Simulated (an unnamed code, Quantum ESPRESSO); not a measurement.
# Ballistic transmission: Be chain with a S atom bridging one bond, part 3 of 4

Wanted: the transmission near the Fermi level and the conductance of this junction: Be chain with a S atom bridging one bond.

Quantum ESPRESSO 7.5; plane-wave DFT, PBE, GBRV ultrasoft pseudopotentials; cross-check by the unnamed code with PAW datasets.

So far. Step 2 (Ground state): The run needed 22 iterations to bring the estimated error under 1e-07 Ry; the largest force on any atom, held or free, is 1.91 eV/Å. Step 3 (The open system): At no point does T exceed the number of channels.

**4. The open system, with ewind = 2.0 and epsproj = 0.001**

Level of this step: transmission by pwcond, lead and junction from one cell; plane-wave DFT, PBE, GBRV ultrasoft pseudopotentials (Quantum ESPRESSO).

How much does a setting matter? One run is repeated with a change.

Input file cond.w.in:

```
&inputcond
  outdir = './out'
  prefixt = 'scf'
  tran_file = 'cond.w.dat'
  bdl = 0.5733333333
  bds = 2.8933333333
  ikind = 1
  ewind = 2.0
  epsproj = 0.001
  nz1 = 7
  energy0 = 2.0
  denergy = -0.1
/
1
  0.00000000 0.00000000 1.00000000
41
```

Run with:

```
OMP_NUM_THREADS=1 mpirun -n 2 pwcond.x -in cond.w.in > cond.w.out
```

The program printed:

```text
[banner, memory and clock lines left out]
Program PWCOND v.7.5 starts
[citation notice left out]

[...]
./out/scf.save/

[...]
negative rho (up, down):  1.054E-02 0.000E+00
     Reading collected, re-writing distributed wavefunctions

===== INPUT FILE containing all the regions =====

     GEOMETRY:

     lattice parameter (alat)  =      14.1729  a.u.
     the volume                =    8237.1858 (a.u.)^3
     the cross section         =     200.8724 (a.u.)^2
     l of the unit cell        =       2.8933 (alat)
     number of atoms/cell      =           11
     number of atomic types    =            2

     crystal axes: (cart. coord. in units of alat)
               a(1) = (  1.0000  0.0000  0.0000 )
               a(2) = (  0.0000  1.0000  0.0000 )
               a(3) = (  0.0000  0.0000  2.8933 )

   Cartesian axes

     site n.     atom                  positions (alat units)
          1        Be     tau(  1)=(  0.5000  0.5000  2.8933  )
          2        Be     tau(  2)=(  0.5000  0.5000  0.2867  )
          3        Be     tau(  3)=(  0.5000  0.5000  0.5733  )
          4        Be     tau(  4)=(  0.5000  0.5000  0.8600  )
          5        Be     tau(  5)=(  0.5000  0.5000  1.1467  )
          6        S      tau(  6)=(  0.7132  0.5000  1.3033  )
          7        Be     tau(  7)=(  0.5000  0.5000  1.4600  )
          8        Be     tau(  8)=(  0.5000  0.5000  1.7467  )
          9        Be     tau(  9)=(  0.5000  0.5000  2.0333  )
         10        Be     tau( 10)=(  0.5000  0.5000  2.3200  )
         11        Be     tau( 11)=(  0.5000  0.5000  2.6067  )

     nr1s                      =           54
     nr2s                      =           54
     nr3s                      =          160
     nr1sx                     =           54
     nr2sx                     =           54
     nr3sx                     =          160
     nr1                       =           60
     nr2                       =           60
     nr3                       =          180
     nr1x                      =           60
     nr2x                      =           60
     nr3x                      =          180

 _______________________________
  Radii of nonlocal spheres:

     type       ibeta     ang. mom.          radius (alat units)
       Be         1         0                    0.1141
       Be         2         0                    0.1141
       Be         3         0                    0.1141
       Be         4         1                    0.1141
       Be         5         1                    0.1141
       Be         6         2                    0.1141
       S          1         0                    0.1064
       S          2         0                    0.1064
       S          3         1                    0.1064
       S          4         1                    0.1064
       S          5         2                    0.1064
       S          6         2                    0.1064
----- General information -----

--- T calc. with identical leads (ikind=1) ---

     nrx                       =           54
     nry                       =           54
     nz1                       =            7

     energy0               =         2.0E+00
     denergy               =        -1.0E-01
     nenergy               =         41
     ecut2d                =         3.4E+01
     ewind                 =         2.0E+00
     epsproj               =         1.0E-03

     number of k_|| points=    1
                       cryst. coord.
        k(    1) = (   0.0000000   0.0000000), wk =   1.0000000
----- Information about left/right lead -----

     nocros                   =           14
     noins                    =           14
     norb                     =           42
     norbf                    =          144
     nrz                      =           32

      iorb      type   ibeta   ang. mom.   m       position (alat)
        1        1       1        0        1   taunew(   1)=(  0.5000  0.5000  0.0000)
        2        1       2        0        1   taunew(   2)=(  0.5000  0.5000  0.0000)
[...]
42        1       6        2        5   taunew(  42)=(  0.5000  0.5000  0.5733)
    k slab    z(k)  z(k+1)     crossing(iorb=1,norb)
    1   0.0000 0.0179 0.0179   111111111111110000000000000000000000000000
    2   0.0179 0.0358 0.0179   111111111111110000000000000000000000000000
[...]
32   0.5554 0.5733 0.0179   000000000000000000000000000011111111111111
----- Information about scattering region -----

     noins                    =          116
     norb                     =          144
     norbf                    =          144
     nrz                      =          128

      iorb      type   ibeta   ang. mom.   m       position (alat)
        1        1       1        0        1   taunew(   1)=(  0.5000  0.5000  0.0000)
        2        1       2        0        1   taunew(   2)=(  0.5000  0.5000  0.0000)
[...]
144        1       6        2        5   taunew( 144)=(  0.5000  0.5000  2.3200)
 ngper, shell number =          545          70
 ngper, n2d =          545          67
---  E-Ef =    2.0000000  k =    0.0000000   0.0000000
---  ie =          1  ik =          1
 Nchannels of the left tip =            2
 Right moving states:
   k1(2pi/a)   k2(2pi/a)   E-Ef (eV)
   0.4536672  -0.0000002   2.0000000
   0.4538264  -0.0000003   2.0000000
 Left moving states:
   k1(2pi/a)   k2(2pi/a)   E-Ef (eV)
  -0.4536672  -0.0000002   2.0000000
  -0.4538264  -0.0000003   2.0000000

 to transmit
 Band j to band i transmissions and reflections:
    j         i     |T_ij|^2    |R_ij|^2

    1 -->     1     0.05949     0.94050
    1 -->     2     0.00000     0.00001
   Total T_j, R_j =    0.05949  0.94051

    2 -->     1     0.00000     0.00001
    2 -->     2     0.00000     0.99999
   Total T_j, R_j =    0.00000  1.00000

E-Ef(ev), T(x2 spins) =    2.0000000   0.1189858
---  E-Ef =    1.9000000  k =    0.0000000   0.0000000
---  ie =          2  ik =          1
 Nchannels of the left tip =            2
 Right moving states:
   k1(2pi/a)   k2(2pi/a)   E-Ef (eV)
   0.4392574  -0.0000002   1.9000000
   0.4394225  -0.0000003   1.9000000
 Left moving states:
   k1(2pi/a)   k2(2pi/a)   E-Ef (eV)
  -0.4392574  -0.0000002   1.9000000
  -0.4394225  -0.0000003   1.9000000

 to transmit
 Band j to band i transmissions and reflections:
    j         i     |T_ij|^2    |R_ij|^2

    1 -->     1     0.05711     0.94287
    1 -->     2     0.00000     0.00002
   Total T_j, R_j =    0.05711  0.94289

    2 -->     1     0.00000     0.00002
    2 -->     2     0.00126     0.99873
   Total T_j, R_j =    0.00126  0.99874

E-Ef(ev), T(x2 spins) =    1.9000000   0.1167404
---  E-Ef =    1.8000000  k =    0.0000000   0.0000000
---  ie =          3  ik =          1
 Nchannels of the left tip =            2
 Right moving states:
   k1(2pi/a)   k2(2pi/a)   E-Ef (eV)
   0.4243789  -0.0000002   1.8000000
   0.4245502  -0.0000002   1.8000000
 Left moving states:
   k1(2pi/a)   k2(2pi/a)   E-Ef (eV)
  -0.4243789  -0.0000002   1.8000000
  -0.4245502  -0.0000003   1.8000000

 to transmit
 Band j to band i transmissions and reflections:
    j         i     |T_ij|^2    |R_ij|^2

    1 -->     1     0.05504     0.94486
    1 -->     2     0.00000     0.00009
   Total T_j, R_j =    0.05504  0.94496

    2 -->     1     0.00000     0.00009
    2 -->     2     0.00393     0.99598
   Total T_j, R_j =    0.00393  0.99607

E-Ef(ev), T(x2 spins) =    1.8000000   0.1179501
[... further energies and points left out ...]
---  E-Ef =   -1.8000000  k =    0.0000000   0.0000000
---  ie =         39  ik =          1
 Nchannels of the left tip =            1
 Right moving states:
   k1(2pi/a)   k2(2pi/a)   E-Ef (eV)
  -0.3906464   0.0000085  -1.8000000
 Left moving states:
   k1(2pi/a)   k2(2pi/a)   E-Ef (eV)
   0.3906465   0.0000085  -1.8000000

 to transmit
 Band j to band i transmissions and reflections:
    j         i     |T_ij|^2    |R_ij|^2

    1 -->     1     0.50316     0.49684
   Total T_j, R_j =    0.50316  0.49684

E-Ef(ev), T(x2 spins) =   -1.8000000   1.0063153
---  E-Ef =   -1.9000000  k =    0.0000000   0.0000000
---  ie =         40  ik =          1
 Nchannels of the left tip =            1
 Right moving states:
   k1(2pi/a)   k2(2pi/a)   E-Ef (eV)
  -0.4078664   0.0000084  -1.9000000
 Left moving states:
   k1(2pi/a)   k2(2pi/a)   E-Ef (eV)
   0.4078666   0.0000084  -1.9000000

 to transmit
 Band j to band i transmissions and reflections:
    j         i     |T_ij|^2    |R_ij|^2

    1 -->     1     0.49001     0.50999
   Total T_j, R_j =    0.49001  0.50999

E-Ef(ev), T(x2 spins) =   -1.9000000   0.9800144
---  E-Ef =   -2.0000000  k =    0.0000000   0.0000000
---  ie =         41  ik =          1
 Nchannels of the left tip =            1
 Right moving states:
   k1(2pi/a)   k2(2pi/a)   E-Ef (eV)
  -0.4253451   0.0000084  -2.0000000
 Left moving states:
   k1(2pi/a)   k2(2pi/a)   E-Ef (eV)
   0.4253453   0.0000084  -2.0000000

 to transmit
 Band j to band i transmissions and reflections:
    j         i     |T_ij|^2    |R_ij|^2

    1 -->     1     0.47788     0.52212
   Total T_j, R_j =    0.47788  0.52212

E-Ef(ev), T(x2 spins) =   -2.0000000   0.9557620
   T_tot     2.00000      0.11899E+00
   T_tot     1.90000      0.11674E+00
   T_tot     1.80000      0.11795E+00
   T_tot     1.70000      0.12077E+00
   T_tot     1.60000      0.12397E+00
   T_tot     1.50000      0.12702E+00
   T_tot     1.40000      0.12991E+00
   T_tot     1.30000      0.13277E+00
   T_tot     1.20000      0.13556E+00
   T_tot     1.10000      0.13791E+00
   T_tot     1.00000      0.13945E+00
   T_tot     0.90000      0.14086E+00
   T_tot     0.80000      0.14546E+00
   T_tot     0.70000      0.16198E+00
   T_tot     0.60000      0.21586E+00
   T_tot     0.50000      0.43684E+00
   T_tot     0.40000      0.18739E+01
   T_tot     0.30000      0.00000E+00
   T_tot     0.20000      0.00000E+00
   T_tot     0.10000      0.00000E+00
   T_tot    -0.00000      0.00000E+00
   T_tot    -0.10000      0.11001E+01
   T_tot    -0.20000      0.14642E+01
   T_tot    -0.30000      0.15553E+01
   T_tot    -0.40000      0.15618E+01
   T_tot    -0.50000      0.15325E+01
   T_tot    -0.60000      0.14866E+01
   T_tot    -0.70000      0.14343E+01
   T_tot    -0.80000      0.13813E+01
   T_tot    -0.90000      0.13309E+01
   T_tot    -1.00000      0.12846E+01
   T_tot    -1.10000      0.12424E+01
   T_tot    -1.20000      0.12035E+01
   T_tot    -1.30000      0.11671E+01
   T_tot    -1.40000      0.11322E+01
   T_tot    -1.50000      0.10985E+01
   T_tot    -1.60000      0.10660E+01
   T_tot    -1.70000      0.10351E+01
   T_tot    -1.80000      0.10063E+01
   T_tot    -1.90000      0.98001E+00
   T_tot    -2.00000      0.95576E+00

[...]
```

The changed values were drawn from a wide range, not chosen for quality; the comparison shows what they did here together.

Beside the run it was changed from:

```csv
quantity,this run,unchanged run,difference
"transmission at the Fermi level, one spin",0,0,0
"lead channels at the Fermi level, one spin",0,0,0
```

Over all energies T moves by up to 0.15, at 0.4 eV.

(Continued in part 4 of 4.)

[Logs are printed without paths, hosts, clocks, repeated set-up lines and the standing remarks that a program may print on its own settings, such as how far it seeks lower states.]

[Hosts, paths, dates, database ids (printed as entryN), source tags and the programs' standing remarks are cut or masked in the printed files.]

[Maps of the electrostatic potential energy from the unnamed code leave out the sawtooth potential of an applied field or a dipole correction, so their vacuum need not be flat; planar profiles and work functions include it.]
